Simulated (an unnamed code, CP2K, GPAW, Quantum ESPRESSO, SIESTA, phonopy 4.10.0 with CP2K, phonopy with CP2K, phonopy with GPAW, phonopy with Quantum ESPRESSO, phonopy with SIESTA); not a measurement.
# ZnGeS3 (Pm-3m): zone-centre modes from displaced atoms, part 3 of 3

Is this structure of ZnGeS3 (Pm-3m) stable at the zone centre, and do the programs agree?

Quantum ESPRESSO 7.5; DFT LDA, scalar-relativistic, plane waves, JTH PAW pseudopotentials (first level; the others are named where they enter).

So far, highest optical zone-centre mode (no LO-TO term) (cm⁻¹): step 5 (from forces to phonons, Quantum ESPRESSO LDA (own cell)) 364; step 8 (force constants by phonopy, GPAW LDA (own cell)) 371; step 12 (force constants by phonopy, SIESTA LDA TZP (own cell)) 381.

The structure was built from a prototype and need not be the compound's stable phase.

## (14) Displaced cells, CP2K LDA DZVP-MOLOPT-SR-GTH

Gaussian orbitals (DZVP-MOLOPT-SR-GTH) carry the states and a plane-wave grid the density; both limit the forces.

This step: DFT LDA, Gaussian and plane waves, DZVP-MOLOPT-SR-GTH basis, GTH pseudopotentials (CP2K 2026.2).

Contents of forces.py:

```python
import os
import numpy as np
from ase.io import read, write
from ase.units import Rydberg
from ase.calculators.cp2k import CP2K
from glob import glob

INP = '''&FORCE_EVAL
 &DFT
  &XC
   &XC_FUNCTIONAL PADE
   &END
  &END
  &MGRID
   REL_CUTOFF 60
  &END
  &QS
   EPS_DEFAULT 1E-12
  &END
  &KPOINTS
   SCHEME MONKHORST-PACK 8 8 8
   GAMMA_CENTERED T
  &END
  &SCF
   EPS_SCF 2E-8
   SCF_GUESS ATOMIC
   ADDED_MOS 10
   &DIAGONALIZATION
   &END
   &MIXING
    METHOD BROYDEN_MIXING
    ALPHA 0.2
    NBUFFER 10
   &END
   &SMEAR
    METHOD FERMI_DIRAC
    ELECTRONIC_TEMPERATURE 1160
   &END
  &END
 &END
&END'''

def calculator(label):
    return CP2K(command='mpirun -n 4 cp2k.psmp -s', label=label, xc=None, basis_set='DZVP-MOLOPT-SR-GTH', basis_set_file='BASIS_MOLOPT',
                potential_file='GTH_POTENTIALS', pseudo_potential='GTH-PADE', cutoff=1200 * Rydberg, max_scf=200,
                stress_tensor=False, print_level='MEDIUM', inp=INP)

forces = []
for name in sorted(glob('POSCAR-*')):
    atoms = read(name, format='vasp')
    atoms.calc = calculator(name.replace('POSCAR', 'disp'))
    forces.append(atoms.get_forces())
    print(name, 'energy', round(atoms.get_potential_energy(), 6), 'eV  largest force', round(float(abs(forces[-1]).max()), 5), 'eV/A', flush=True)
    atoms.calc.close()
np.save('forces.npy', np.array(forces))
```

Contents of POSCAR:

```
Zn Ge S 
 1.0000000000000000
     4.5987326999999976    0.0000000000000000    0.0000000000000000
     0.0000000000000000    4.5987326999999976    0.0000000000000000
     0.0000000000000000    0.0000000000000000    4.5987326999999976
 Zn  Ge  S  
   1   1   3
Direct
  0.0000000000000000  0.0000000000000000  0.0000000000000000
  0.5000000000000000  0.5000000000000000  0.5000000000000000
  0.5000000000000000  0.5000000000000000  0.0000000000000000
  0.5000000000000000  0.0000000000000000  0.5000000000000000
  0.0000000000000000  0.5000000000000000  0.5000000000000000
```

Contents of displace.py:

```python
import phonopy
from phonopy.interface.calculator import read_crystal_structure, write_supercells_with_displacements

cell, info = read_crystal_structure('POSCAR', interface_mode='vasp')
ph = phonopy.Phonopy(cell, supercell_matrix=[1, 1, 1], primitive_matrix='P')
ph.generate_displacements(distance=0.02)
write_supercells_with_displacements('vasp', ph.supercell, ph.supercells_with_displacements)
ph.save('phonopy_disp.yaml')
print(len(ph.supercells_with_displacements), 'displaced supercells of', len(ph.supercell), 'atoms')
```

Run with:

```console
> python displace.py
> python forces.py
```

The program printed:

```text
POSCAR-001 energy -2587.066289 eV  largest force 0.03684 eV/A
POSCAR-002 energy -2587.065252 eV  largest force 0.14095 eV/A
POSCAR-003 energy -2587.065032 eV  largest force 0.15781 eV/A
```

Worked out from the results:

```
net force left over, by displaced cell : 1.60e-4, 0, 0 eV/Å
```

The largest force components lie between 0.037 and 0.16 eV/Å.

## (15) Force constants by phonopy, CP2K LDA DZVP-MOLOPT-SR-GTH

Contents of phonons.py:

```python
import numpy as np
import phonopy

ph = phonopy.load('phonopy_disp.yaml', produce_fc=False, is_nac=False)
f = np.load('forces.npy')
ph.forces = f - f.mean(axis=1, keepdims=True)
ph.produce_force_constants()
ph.symmetrize_force_constants()
ph.run_qpoints([[0, 0, 0]])
print('THz', np.round(ph.qpoints.frequencies[0], 3))
ph.set_irreps([0, 0, 0], degeneracy_tolerance=0.05)
ph.show_irreps()
```

Run with:

```console
> python phonons.py
```

The program printed:

```text
THz [-5.314 -5.314 -5.314 -4.441 -4.441 -4.441 -1.923 -1.923 -1.923 -0.
  0.     0.    10.297 10.297 10.297]

-------------------------------
  Irreducible representations
-------------------------------
q-point: [0. 0. 0.]
Point group: m-3m
Point group at q-point: m-3m

Original rotation matrices:

     1         2         3         4         5         6
 --------  --------  --------  --------  --------  --------
  1  0  0  -1  0  0   0 -1  0   0  1  0  -1  0  0   1  0  0
  0  1  0   0 -1  0   1  0  0  -1  0  0   0 -1  0   0  1  0
  0  0  1   0  0 -1   0  0  1   0  0 -1   0  0  1   0  0 -1

     7         8         9        10        11        12
 --------  --------  --------  --------  --------  --------
[...]
13        14        15        16        17        18
 --------  --------  --------  --------  --------  --------
[...]
37        38        39        40        41        42
[...]
43        44        45        46        47        48
[...]
Transformation matrix:

 1.000  0.000  0.000
 0.000  1.000  0.000
[...]
C2        sgd       C3        S6        C4        S4
[...]
C3        S6        C2        sgd       C3        S6
[...]
C4        S4        C3        S6        C4        S4
[...]
C3        S6        C2        sgd       C3        S6
 --------  --------  --------  --------  --------  --------
[...]
C2        sgd       C3        S6        C4        S4
 --------  --------  --------  --------  --------  --------
[...]
0  0 -1   0  0  1   0  0 -1   0  0  1   0  0 -1   0  0  1
  0 -1  0   0  1  0  -1  0  0   1  0  0   0  1  0   0 -1  0

Character table:

  1 (  -5.314): T2u
    ( 3,   0.0) ( 3, 180.0) ( 1, 180.0) ( 1,   0.0) ( 1, 180.0) ( 1,   0.0)
    ( 1, 180.0) ( 1,   0.0) ( 1, 180.0) ( 1,   0.0) ( 1,   0.0) ( 1, 180.0)
    ( 1, 180.0) ( 1,   0.0) ( 1,   0.0) ( 1, 180.0) ( 0,   0.0) ( 0,   0.0)
[...]
4 (  -4.441): T1u
[...]
7 (  -1.923): T1u
[...]
10 (  -0.000): T1u
[...]
13 (  10.297): T1u
[...]
( 0,   0.0) ( 0,   0.0) ( 1, 180.0) ( 1,   0.0) ( 0,   0.0) ( 0,   0.0)
    ( 1, 180.0) ( 1,   0.0) ( 0,   0.0) ( 0,   0.0) ( 1,   0.0) ( 1, 180.0)
```

Worked out from the results:

| Item | Value |
| --- | --- |
| highest optical zone-centre mode (no LO-TO term) | 343.5 cm⁻¹ |
| lowest optical zone-centre mode | -177.2 cm⁻¹ |

No LO-TO term; unit eigenvectors of the mass-weighted matrix. The modes at Γ (shares of kinetic energy by element, %) (negative means imaginary):

| mode | frequency (cm⁻¹) | symmetry | Zn % | Ge % | S % |
| --- | --- | --- | --- | --- | --- |
| 1 | -177.2 | T2u | 0 | 0 | 100 |
| 2 | -177.2 | T2u | 0 | 0 | 100 |
| 3 | -177.2 | T2u | 0 | 0 | 100 |
| 4 | -148.2 | T1u | 26 | 10 | 64 |
| 5 | -148.2 | T1u | 26 | 10 | 64 |
| 6 | -148.2 | T1u | 26 | 10 | 64 |
| 7 | -64.1 | T1u | 46 | 45 | 9 |
| 8 | -64.1 | T1u | 46 | 45 | 9 |
| 9 | -64.1 | T1u | 46 | 45 | 9 |
| 10 | 0.0 | T1u | 28 | 31 | 41 |
| 11 | 0.0 | T1u | 28 | 31 | 41 |
| 12 | 0.0 | T1u | 28 | 31 | 41 |
| 13 | 343.5 | T1u | 0 | 14 | 86 |
| 14 | 343.5 | T1u | 0 | 14 | 86 |
| 15 | 343.5 | T1u | 0 | 14 | 86 |

The highest optical mode goes from 364 cm⁻¹ in the first level to 343 cm⁻¹ in the same cell.

## (16) Side by side: Quantum ESPRESSO LDA JTH PAW 50 (own cell) and CP2K LDA DZVP-MOLOPT-SR-GTH 1200

Numbers from this step:

```
root-mean-square difference : 10.23 cm⁻¹
largest difference          : 20.17 cm⁻¹
```

Optical modes, paired by symmetry label. Frequencies side by side, by row:

| q (reciprocal lattice) | mode | Quantum ESPRESSO LDA JTH PAW 50 (own cell) (cm⁻¹) | CP2K LDA DZVP-MOLOPT-SR-GTH 1200 (cm⁻¹) |
| --- | --- | --- | --- |
| 0 0 0 | 1 | -177.4 | -177.2 |
| 0 0 0 | 2 | -177.4 | -177.2 |
| 0 0 0 | 3 | -177.4 | -177.2 |
| 0 0 0 | 4 | -145.2 | -148.2 |
| 0 0 0 | 5 | -145.2 | -148.2 |
| 0 0 0 | 6 | -145.2 | -148.2 |
| 0 0 0 | 7 | -62.38 | -64.13 |
| 0 0 0 | 8 | -62.38 | -64.13 |
| 0 0 0 | 9 | -62.38 | -64.13 |
| 0 0 0 | 13 | 363.7 | 343.5 |
| 0 0 0 | 14 | 363.7 | 343.5 |
| 0 0 0 | 15 | 363.7 | 343.5 |

The largest difference on the solved modes is 20.2 cm⁻¹, 5.5 % of the first level's highest frequency, on a mode that goes from 364 to 343 cm⁻¹.

## (17) All levels side by side

Results are set side by side.

Optical modes at the zone centre, no LO-TO term. Levels:

| level | volume (Å³/atom) | highest (cm⁻¹) | median (cm⁻¹) | lowest optical (cm⁻¹) | imaginary modes |
| --- | --- | --- | --- | --- | --- |
| Quantum ESPRESSO LDA JTH PAW 50 (own cell) | 19.45 | 363.7 | -103.8 | -177.4 | 9 |
| GPAW LDA 500 (own cell) | 19.47 | 370.6 | -103.9 | -178 | 9 |
| SIESTA LDA TZP (own cell) | 19.73 | 381.1 | -113.1 | -190.8 | 9 |
| CP2K LDA DZVP-MOLOPT-SR-GTH 1200 | 19.45 | 343.5 | -106.1 | -177.2 | 9 |

The highest mode spans 343.5 to 381.1 cm⁻¹ over the rows.

## (18) What came out

| Quantity | Value |
| --- | --- |
| space group after relaxation | Pm-3m |
| highest and lowest optical mode, Quantum ESPRESSO LDA JTH PAW 50 (own cell) | 364 and -177 cm⁻¹ |
| highest and lowest optical mode, GPAW LDA 500 (own cell) | 371 and -178 cm⁻¹ |
| highest and lowest optical mode, SIESTA LDA TZP (own cell) | 381 and -191 cm⁻¹ |
| highest and lowest optical mode, CP2K LDA DZVP-MOLOPT-SR-GTH 1200 | 344 and -177 cm⁻¹ |
| highest optical zone-centre mode (no LO-TO term) (first level) | 363.7 cm⁻¹ |

With Quantum ESPRESSO LDA the optical modes of ZnGeS3 at the zone centre run from 177i to 364 cm⁻¹, so the structure is a saddle point at this level. In the first level's cell, CP2K LDA DZVP-MOLOPT-SR-GTH 1200 misses Quantum ESPRESSO LDA JTH PAW 50 by 2.8 % of its highest frequency (root mean square). Each in its own relaxed cell, GPAW LDA 500 misses Quantum ESPRESSO LDA JTH PAW 50 by 0.97 %, and SIESTA LDA TZP, the farthest, misses it by 3.7 % of its highest frequency (root mean square). Of the further levels GPAW LDA 500 (own cell) and SIESTA LDA TZP (own cell) stand closest, 3.1 % apart by the same measure. Imaginary modes count as negative numbers here; near zero a small change of the force constants moves a frequency far, so these shares overstate differences in soft modes and another measure could rank the levels otherwise. Every level has imaginary modes at the zone centre, so this structure is a saddle point. These are harmonic frequencies at zero temperature: anharmonic shifts and linewidths and thermal expansion are left out. The functional closes or nearly closes the gap here, so the crystal was run with smearing as for a metal, whatever it is in nature. The unnamed code's run uses PAW files made for PBE under another functional. The structure is a hypothetical one, built on a prototype. The electrons are smeared by 0.0999611 and 0.1 eV in the forces, which acts like an electron temperature; in a metal or semimetal, modes can move by several per cent with it and with the k mesh.

[Host names and launcher messages were left out of these logs when they were recorded.]

[Logs are printed without paths, hosts, clocks, repeated set-up lines and the standing remarks that a program may print on its own settings, such as how far it seeks lower states.]

[Hosts, paths, dates, database ids (printed as entryN), source tags and the programs' standing remarks are cut or masked in the printed files.]
